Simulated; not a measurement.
# Calculated records

Some values are withheld and marked by numbers in brackets.

**2H-WSSe bilayer (2H stacking) in a perpendicular field**

The cell holds 6 atoms: 2 Se, 2 W and 2 S. Cell: a = 3.218 Å, b = 3.218 Å, c = 27.501 Å, α = 90.0°, β = 90.0°, γ = 120.0°. Regions: layer 1: 2H-WSSe, 3 atoms (1 Se, 1 W and 1 S); layer 2: 2H-WSSe, 3 atoms (1 Se, 1 W and 1 S). Vacuum lies along c.

| Property | Result |
| --- | --- |
| method | plane-wave DFT, PBE-D3(BJ), built-in PAW (and 1 further level or step) |
| program | unnamed code |
| settings of one run | cutoff 420 eV, 18×18×1 k-mesh, smearing width 0.02585 eV, 2 layers, stack 2H-WSSe bilayer (2H stacking), PAW set soft 2 |
| cost | 12 runs, 13 min in all on 4 threads of Intel Xeon at 2.50GHz (Skylake/Cascade Lake), shared host (the runs of this entry) |
| notes | The program’s warnings: xc potential rough in thin density. Semilocal functionals give gaps that are too small, and excitons are not included. Spin-orbit coupling is left out, which matters for the bands of elements this heavy. |
| gap without field | 1.01 eV |
| ionisation energy, upper face | 5.67 eV |
| electron affinity, upper face | 4.66 eV |
| step between the vacuum levels | [1] |
| equivalent conductor thickness, atoms held | 10.8 Å |

**Question.** What are the withheld values?

[1] step between the vacuum levels (2H-WSSe bilayer, 2H (AA')): 1.39 eV. The two faces differ: the vacuum level above lies 1.39 eV higher than the one below.

[Hosts, paths, dates, database ids (printed as entryN), source tags and the programs' standing remarks are cut or masked in the printed files.]

[Maps of the electrostatic potential energy from the program leave out the sawtooth potential of an applied field or a dipole correction, so their vacuum need not be flat; planar profiles and work functions include it.]
